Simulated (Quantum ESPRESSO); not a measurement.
# Cu (Fm-3m): coupling and resistivity with EPW, part 2 of 5

How strongly do phonons scatter the electrons of Cu (Fm-3m), and how dense must the meshes be?

Quantum ESPRESSO 7.5; DFT PBE, scalar-relativistic, plane waves, SG15 1.2 norm-conserving pseudopotentials.

So far. Step 2 (Relaxation): The volume ends at 11.75 Å³ an atom, -0.5 % from the start. Step 3 (Ground state): The Fermi level lies at 17.64 eV and the pressure is -0.28 GPa.

### 4. Phonons on the coarse mesh

ph.x gives the dynamical matrices and the changes of the potential on a coarse q mesh, which EPW interpolates.

ph.in reads:

```
phonons
&inputph
   prefix = 'x'
   outdir = './tmp'
   tr2_ph = 1.0d-14
   fildyn = 'x.dyn'
   fildvscf = 'dvscf'
   ldisp = .true.
   nq1 = 4
   nq2 = 4
   nq3 = 4
   alpha_mix(1) = 0.5
   amass(1) = 63.546
/
```

Command:

```sh
$ OMP_NUM_THREADS=1 mpirun -n 8 ph.x -nk 8 -in ph.in > ph.out
```

Log:

```text
[banner, memory and clock lines left out]
Program PHONON v.7.5

     ./tmp/x.save/

     IMPORTANT: XC functional enforced from input :
     Exchange-correlation= PBE
                           (   1   4   3   4   0   0   0)
     Any further DFT definition will be discarded
     Please, verify this is what you really want

     G-vector sticks info

     Reading collected, re-writing distributed wavefunctions in ./tmp/

     Dynamical matrices for ( 4, 4, 4)  uniform grid of q-points
     (   8 q-points):
       N         xq(1)         xq(2)         xq(3)
       1   0.000000000   0.000000000   0.000000000
       2   0.176776695   0.176776695  -0.176776695
       3  -0.353553391  -0.353553391   0.353553391
       4   0.353553391   0.000000000   0.000000000
       5  -0.176776695  -0.530330086   0.530330086
       6   0.000000000  -0.353553391   0.353553391
       7  -0.707106781   0.000000000   0.000000000
       8  -0.707106781   0.353553391   0.000000000

     Number and degeneracy of irreps per q-point
       N         xq(1)         xq(2)         xq(3)   N irreps
       1   0.000000000   0.000000000   0.000000000       1
        3
       2   0.176776695   0.176776695  -0.176776695       2
        1   2
       3  -0.353553391  -0.353553391   0.353553391       2
        1   2
       4   0.353553391   0.000000000   0.000000000       2
        1   2
       5  -0.176776695  -0.530330086   0.530330086       3
     No degeneracy
       6   0.000000000  -0.353553391   0.353553391       3
     No degeneracy
       7  -0.707106781   0.000000000   0.000000000       2
        1   2
       8  -0.707106781   0.353553391   0.000000000       2
        1   2

     Saving dvscf to file. Distribute only q points, not irreducible representations.

     Calculation of q =    0.0000000   0.0000000   0.0000000

     phonons

     bravais-lattice index     =            0
     lattice parameter (alat)  =       4.8223  a.u.
     unit-cell volume          =      79.2962 (a.u.)^3
     number of atoms/cell      =            1
     number of atomic types    =            1
     kinetic-energy cut-off    =      75.0000  Ry
     charge density cut-off    =     300.0000  Ry
     convergence threshold     =      1.0E-14
     beta                      =       0.5000
     number of iterations used =            4
     Exchange-correlation= PBE
                           (   1   4   3   4   0   0   0)

     celldm(1)=    4.82232  celldm(2)=    0.00000  celldm(3)=    0.00000
     celldm(4)=    0.00000  celldm(5)=    0.00000  celldm(6)=    0.00000

     crystal axes: (cart. coord. in units of alat)
               a(1) = (  0.0000  0.7071  0.7071 )
               a(2) = (  0.7071  0.0000  0.7071 )
               a(3) = (  0.7071  0.7071  0.0000 )

     reciprocal axes: (cart. coord. in units 2 pi/alat)
               b(1) = ( -0.7071  0.7071  0.7071 )
               b(2) = (  0.7071 -0.7071  0.7071 )
               b(3) = (  0.7071  0.7071 -0.7071 )

     Atoms inside the unit cell:

     Cartesian axes

     site n.  atom      mass           positions (alat units)
        1  Cu     63.5460   tau(    1) = (    0.00000    0.00000    0.00000  )

     Computing dynamical matrix for
                    q = (   0.0000000   0.0000000   0.0000000 )

     49 Sym.Ops. (with q -> -q+G )

     G cutoff =  176.7149  (   6879 G-vectors)     FFT grid: ( 27, 27, 27)

     number of k points=    72  Marzari-Vanderbilt smearing, width (Ry)=  0.0200

     PseudoPot. # 1 for Cu read from file:
     ./pseudo/Cu.upf
     Pseudo is Norm-conserving, Zval = 19.0
     Using radial grid of  602 points,  6 beta functions with:
                l(1) =   0
                l(2) =   0
                l(3) =   1
                l(4) =   1
                l(5) =   2
                l(6) =   2

     Mode symmetry, O_h (m-3m)  point group:

     Atomic displacements:
     There are    1 irreducible representations

     Representation     1      3 modes -  To be done

     Alpha used in Ewald sum =   2.8000

     Representation #   1 modes #   1   2   3

     Self-consistent Calculation

     Pert. #  1: Fermi energy shift (Ry) =     3.8602E-24     3.7616E-37
     Pert. #  2: Fermi energy shift (Ry) =    -3.1709E-24     3.7616E-37
     Pert. #  3: Fermi energy shift (Ry) =    -2.4815E-24     9.4040E-38

      thresh= 1.000E-02 alpha_mix =  0.500 |ddv_scf|^2 =  5.550E-05

     Pert. #  1: Fermi energy shift (Ry) =    -4.3082E-27     4.1142E-38
     Pert. #  2: Fermi energy shift (Ry) =     1.0771E-27     8.8162E-38
     Pert. #  3: Fermi energy shift (Ry) =    -7.5394E-27     1.9592E-39

      thresh= 7.450E-04 alpha_mix =  0.500 |ddv_scf|^2 =  3.515E-06

     Pert. #  1: Fermi energy shift (Ry) =    -2.3897E-27    -5.8775E-39
     Pert. #  2: Fermi energy shift (Ry) =     0.0000E+00    -5.8775E-39
     Pert. #  3: Fermi energy shift (Ry) =     2.3561E-28    -1.4694E-39

      thresh= 1.875E-04 alpha_mix =  0.500 |ddv_scf|^2 =  3.417E-09

     Pert. #  1: Fermi energy shift (Ry) =    -1.0434E-27     1.8367E-40
     Pert. #  2: Fermi energy shift (Ry) =    -2.6926E-28     1.8367E-40
     Pert. #  3: Fermi energy shift (Ry) =    -7.0682E-28     4.5918E-41

      thresh= 5.846E-06 alpha_mix =  0.500 |ddv_scf|^2 =  7.595E-11

     Pert. #  1: Fermi energy shift (Ry) =    -8.0779E-28     2.0089E-41
     Pert. #  2: Fermi energy shift (Ry) =    -2.9619E-27     4.3048E-41
     Pert. #  3: Fermi energy shift (Ry) =     9.4243E-28     9.5662E-43

      thresh= 8.715E-07 alpha_mix =  0.500 |ddv_scf|^2 =  5.318E-12

     Pert. #  1: Fermi energy shift (Ry) =     1.8849E-27     1.8176E-41
     Pert. #  2: Fermi energy shift (Ry) =     1.4810E-27     1.3393E-41
     Pert. #  3: Fermi energy shift (Ry) =    -1.3463E-27    -1.6263E-41

      thresh= 2.306E-07 alpha_mix =  0.500 |ddv_scf|^2 =  8.023E-14

     Pert. #  1: Fermi energy shift (Ry) =     2.1878E-27    -1.1360E-42
     Pert. #  2: Fermi energy shift (Ry) =     4.0390E-28    -8.3704E-43
     Pert. #  3: Fermi energy shift (Ry) =     1.0097E-28     1.0164E-42

      thresh= 2.833E-08 alpha_mix =  0.500 |ddv_scf|^2 =  1.565E-16

     End of self-consistent calculation

     Convergence has been achieved

     Number of q in the star =    1
     List of q in the star:
          1   0.000000000   0.000000000   0.000000000

     Diagonalizing the dynamical matrix

     q = (    0.000000000   0.000000000   0.000000000 )

 **************************************************************************
     freq (    1) =       0.706317 [THz] =      23.560204 [cm-1]
     freq (    2) =       0.706317 [THz] =      23.560204 [cm-1]
     freq (    3) =       0.706317 [THz] =      23.560204 [cm-1]
[...]
thresh= 1.002E-05 alpha_mix =  0.500 |ddv_scf|^2 =  4.373E-10

      thresh= 2.091E-06 alpha_mix =  0.500 |ddv_scf|^2 =  1.382E-11

      thresh= 3.718E-07 alpha_mix =  0.500 |ddv_scf|^2 =  8.495E-15

     End of self-consistent calculation

     Convergence has been achieved

     Representation #   2 modes #   2   3

     Self-consistent Calculation

      thresh= 1.000E-02 alpha_mix =  0.500 |ddv_scf|^2 =  2.166E-04

      thresh= 1.472E-03 alpha_mix =  0.500 |ddv_scf|^2 =  5.829E-06

[...]
End of self-consistent calculation

     Convergence has been achieved

     Number of q in the star =    3
     List of q in the star:
          1  -0.707106781  -0.000000000   0.000000000
          2   0.000000000  -0.000000000  -0.707106781
          3  -0.000000000  -0.707106781   0.000000000

     Diagonalizing the dynamical matrix

     q = (   -0.707106781   0.000000000   0.000000000 )

 **************************************************************************
     freq (    1) =       5.191147 [THz] =     173.158021 [cm-1]
     freq (    2) =       5.191147 [THz] =     173.158021 [cm-1]
     freq (    3) =       7.445290 [THz] =     248.348148 [cm-1]
 **************************************************************************

     Mode symmetry, D_4h(4/mmm) point group:

     freq (   1-   2) =        173.2  [cm-1]   --> E_u  X_5' M_5'
     freq (   3-   3) =        248.3  [cm-1]   --> A_2u X_4' M_4'

     Calculation of q =   -0.7071068   0.3535534   0.0000000

     G-vector sticks info

     Title:
     phonons

     bravais-lattice index     =            0
     lattice parameter (alat)  =       4.8223  a.u.
     unit-cell volume          =      79.2962 (a.u.)^3
     number of atoms/cell      =            1
     number of atomic types    =            1
     number of electrons       =        19.00
     number of Kohn-Sham states=           14
     kinetic-energy cutoff     =      75.0000  Ry
     charge density cutoff     =     300.0000  Ry
     Exchange-correlation= PBE
                           (   1   4   3   4   0   0   0)

     celldm(1)=   4.822318  celldm(2)=   0.000000  celldm(3)=   0.000000
     celldm(4)=   0.000000  celldm(5)=   0.000000  celldm(6)=   0.000000

     crystal axes: (cart. coord. in units of alat)
               a(1) = (   0.000000   0.707107   0.707107 )
               a(2) = (   0.707107   0.000000   0.707107 )
               a(3) = (   0.707107   0.707107   0.000000 )

     reciprocal axes: (cart. coord. in units 2 pi/alat)
               b(1) = ( -0.707107  0.707107  0.707107 )
               b(2) = (  0.707107 -0.707107  0.707107 )
               b(3) = (  0.707107  0.707107 -0.707107 )

     PseudoPot. # 1 for Cu read from file:
     ./pseudo/Cu.upf
     Pseudo is Norm-conserving, Zval = 19.0
     Using radial grid of  602 points,  6 beta functions with:
[...]
l(5) =   2
                l(6) =   2

     atomic species   valence    mass     pseudopotential
     Cu               19.00    63.54600     Cu( 1.00)

     48 Sym. Ops., with inversion, found

   Cartesian axes

     site n.     atom                  positions (alat units)
         1        Cu     tau(   1) = (   0.0000000   0.0000000   0.0000000  )

     number of k points=   524  Marzari-Vanderbilt smearing, width (Ry)=  0.0200

     Number of k-points >= 100: set verbosity='high' to print them.

     Dense  grid:     6879 G-vectors     FFT dimensions: (  27,  27,  27)

     The potential is recalculated from file :
     ./tmp/_ph0/x.q_8/x.save/charge-density

     Starting wfcs are    0 atomic +   14 random wfcs

     Band Structure Calculation
     Davidson diagonalization with overlap

     ethr =  5.26E-11,  avg # of iterations = 14.0

     End of band structure calculation

     Number of k-points >= 100: set verbosity='high' to print the bands.

     the Fermi energy is    17.6389 ev

     Writing config to output data dir ./tmp/_ph0/x.q_8/x.save/ :
     XML data file

     phonons

     bravais-lattice index     =            0
     lattice parameter (alat)  =       4.8223  a.u.
     unit-cell volume          =      79.2962 (a.u.)^3
     number of atoms/cell      =            1
     number of atomic types    =            1
     kinetic-energy cut-off    =      75.0000  Ry
     charge density cut-off    =     300.0000  Ry
     convergence threshold     =      1.0E-14
     beta                      =       0.5000
     number of iterations used =            4
     Exchange-correlation= PBE
                           (   1   4   3   4   0   0   0)

     celldm(1)=    4.82232  celldm(2)=    0.00000  celldm(3)=    0.00000
     celldm(4)=    0.00000  celldm(5)=    0.00000  celldm(6)=    0.00000

     crystal axes: (cart. coord. in units of alat)
               a(1) = (  0.0000  0.7071  0.7071 )
               a(2) = (  0.7071  0.0000  0.7071 )
               a(3) = (  0.7071  0.7071  0.0000 )

     reciprocal axes: (cart. coord. in units 2 pi/alat)
               b(1) = ( -0.7071  0.7071  0.7071 )
               b(2) = (  0.7071 -0.7071  0.7071 )
               b(3) = (  0.7071  0.7071 -0.7071 )

     Atoms inside the unit cell:

     Cartesian axes

     site n.  atom      mass           positions (alat units)
        1  Cu     63.5460   tau(    1) = (    0.00000    0.00000    0.00000  )

     Computing dynamical matrix for
                    q = (  -0.7071068   0.3535534   0.0000000 )

      8 Sym.Ops. (no q -> -q+G )

     G cutoff =  176.7149  (   6879 G-vectors)     FFT grid: ( 27, 27, 27)

     number of k points=   524  Marzari-Vanderbilt smearing, width (Ry)=  0.0200

     PseudoPot. # 1 for Cu read from file:
     ./pseudo/Cu.upf
     Pseudo is Norm-conserving, Zval = 19.0
     Using radial grid of  602 points,  6 beta functions with:
                l(1) =   0
                l(2) =   0
                l(3) =   1
                l(4) =   1
                l(5) =   2
                l(6) =   2

     Mode symmetry, D_2d (-42m) point group:

     Atomic displacements:
     There are    2 irreducible representations

     Representation     1      1 modes -  To be done

     Representation     2      2 modes -  To be done

     Alpha used in Ewald sum =   2.8000

     Representation #   1 mode #   1

     Self-consistent Calculation

[...]
End of self-consistent calculation

     Convergence has been achieved

     Representation #   2 modes #   2   3

     Self-consistent Calculation

      thresh= 1.000E-02 alpha_mix =  0.500 |ddv_scf|^2 =  5.185E-04

      thresh= 2.277E-03 alpha_mix =  0.500 |ddv_scf|^2 =  3.679E-06

      thresh= 1.918E-04 alpha_mix =  0.500 |ddv_scf|^2 =  3.584E-07

      thresh= 5.986E-05 alpha_mix =  0.500 |ddv_scf|^2 =  1.612E-09

      thresh= 4.014E-06 alpha_mix =  0.500 |ddv_scf|^2 =  1.638E-11

      thresh= 4.047E-07 alpha_mix =  0.500 |ddv_scf|^2 =  2.051E-12

      thresh= 1.432E-07 alpha_mix =  0.500 |ddv_scf|^2 =  2.401E-14

      thresh= 1.550E-08 alpha_mix =  0.500 |ddv_scf|^2 =  6.090E-16

     End of self-consistent calculation

     Convergence has been achieved

     Number of q in the star =    6
     List of q in the star:
          1  -0.707106781   0.353553391  -0.000000000
          2   0.707106781   0.000000000   0.353553391
          3   0.707106781  -0.000000000  -0.353553391
          4   0.707106781  -0.353553391   0.000000000
          5   0.353553391  -0.000000000  -0.707106781
          6  -0.353553391  -0.000000000   0.707106781

     Diagonalizing the dynamical matrix

     q = (   -0.707106781   0.353553391   0.000000000 )

 **************************************************************************
     freq (    1) =       5.121419 [THz] =     170.832135 [cm-1]
     freq (    2) =       6.343533 [THz] =     211.597499 [cm-1]
     freq (    3) =       6.343533 [THz] =     211.597499 [cm-1]
 **************************************************************************

     Mode symmetry, D_2d (-42m) point group:

     freq (   1-   1) =        170.8  [cm-1]   --> B_2  X_3  W_2
     freq (   2-   3) =        211.6  [cm-1]   --> E    X_5  W_3
```

The job ended after 27 min (8 MPI ranks of Arm Neoverse N1, shared host; 3.6 h of CPU time).

Numbers from this step:

| Property | Result |
| --- | --- |
| lowest frequency off the zone centre | 84.51 cm⁻¹ |
| largest magnitude of the acoustic modes at the zone centre, before the sum rule | 23.56 cm⁻¹ |

Frequencies at the irreducible wavevectors:

| q1 | q2 | q3 | star | mode 1 (cm⁻¹) | mode 2 (cm⁻¹) | mode 3 (cm⁻¹) |
| --- | --- | --- | --- | --- | --- | --- |
| 0 | 0 | 0 | 1 | 23.6 | 23.6 | 23.6 |
| 0 | 0 | 0.25 | 8 | 84.5 | 84.5 | 186.2 |
| 0 | 0 | 0.5 | 4 | 119.9 | 119.9 | 254.3 |
| 0 | 0.25 | 0.25 | 6 | 126.5 | 126.5 | 186.3 |
| 0 | 0.25 | 0.5 | 24 | 146.9 | 170.8 | 233.7 |
| 0 | 0.25 | -0.25 | 12 | 119.5 | 173.5 | 220 |
| 0 | 0.5 | 0.5 | 3 | 173.2 | 173.2 | 248.3 |
| 0.25 | 0.5 | -0.25 | 6 | 170.8 | 211.6 | 211.6 |

The lowest mode off the zone centre lies at 84.5 cm⁻¹ and the highest of all solved modes at 254 cm⁻¹, so the solved wavevectors are stable. The acoustic modes at the centre lie within 24 cm⁻¹ of zero before the sum rule is imposed.

### 5. Bands for the check

Bands on a path serve later as the test of the Wannier interpolation; inside the frozen window, points that lie on the coarse mesh match by construction, and those between them test it.

bands.in reads:

```
&control
   calculation = 'bands'
   prefix = 'x'
   outdir = './tmp'
   pseudo_dir = './pseudo'
   verbosity = 'high'
/
&system
   ibrav = 0
   nat = 1
   ntyp = 1
   ecutwfc = 75.0
   occupations = 'smearing'
   smearing = 'mv'
   degauss = 0.02
   nbnd = 32
/
&electrons
   conv_thr = 1.0d-10
/
ATOMIC_SPECIES
 Cu     63.5460  Cu.upf
CELL_PARAMETERS angstrom
     0.000000000    1.804438100    1.804438100
     1.804438100    0.000000000    1.804438100
     1.804438100    1.804438100    0.000000000
ATOMIC_POSITIONS crystal
 Cu     0.000000000   0.000000000   0.000000000
K_POINTS crystal
48
 0.37500000 0.37500000 0.75000000 0.02083333
 0.35156250 0.35156250 0.70312500 0.02083333
 0.32812500 0.32812500 0.65625000 0.02083333
 0.30468750 0.30468750 0.60937500 0.02083333
[the list of k-points goes on]
```

Command:

```sh
$ OMP_NUM_THREADS=1 mpirun -n 8 pw.x -nk 8 -in bands.in > bands.out
```

Log:

```text
[banner, memory and clock lines left out]
[...]
number of Kohn-Sham states=           32
```

It took 5 s on 8 MPI ranks.

### 6. States on the coarse mesh

Wannier functions need the states on a full uniform k mesh, and the couplings need it to be a multiple of the q mesh.

nscf.in reads:

```
&control
   calculation = 'nscf'
   prefix = 'x'
   outdir = './tmp'
   pseudo_dir = './pseudo'
   verbosity = 'high'
/
&system
   ibrav = 0
   nat = 1
   ntyp = 1
   ecutwfc = 75.0
   occupations = 'smearing'
   smearing = 'mv'
   degauss = 0.02
   nbnd = 32
/
&electrons
   conv_thr = 1.0d-11
/
ATOMIC_SPECIES
 Cu     63.5460  Cu.upf
CELL_PARAMETERS angstrom
     0.000000000    1.804438100    1.804438100
     1.804438100    0.000000000    1.804438100
     1.804438100    1.804438100    0.000000000
ATOMIC_POSITIONS crystal
 Cu     0.000000000   0.000000000   0.000000000
K_POINTS crystal
512
 0.00000000 0.00000000 0.00000000 0.00195312
 0.00000000 0.00000000 0.12500000 0.00195312
 0.00000000 0.00000000 0.25000000 0.00195312
 0.00000000 0.00000000 0.37500000 0.00195312
[the list of k-points goes on]
```

Command:

```sh
$ OMP_NUM_THREADS=1 mpirun -n 8 pw.x -nk 8 -in nscf.in > nscf.out
```

Log:

```text
[banner, memory and clock lines left out]
[...]
number of Kohn-Sham states=           32
     the Fermi energy is    17.6718 ev
```

Run time: 47 s. Hardware: 8 MPI ranks.

This step gave:

```yaml
fermi_energy: 17.67 eV
```

(Part 2 of 5 ends here.)

[The logs of pw.x and epw.x are selected lines.]

[Logs are printed without paths, hosts, clocks, repeated set-up lines and the standing remarks that a program may print on its own settings, such as how far it seeks lower states.]

[Hosts, paths, dates, database ids (printed as entryN), source tags and the programs' standing remarks are cut or masked in the printed files.]
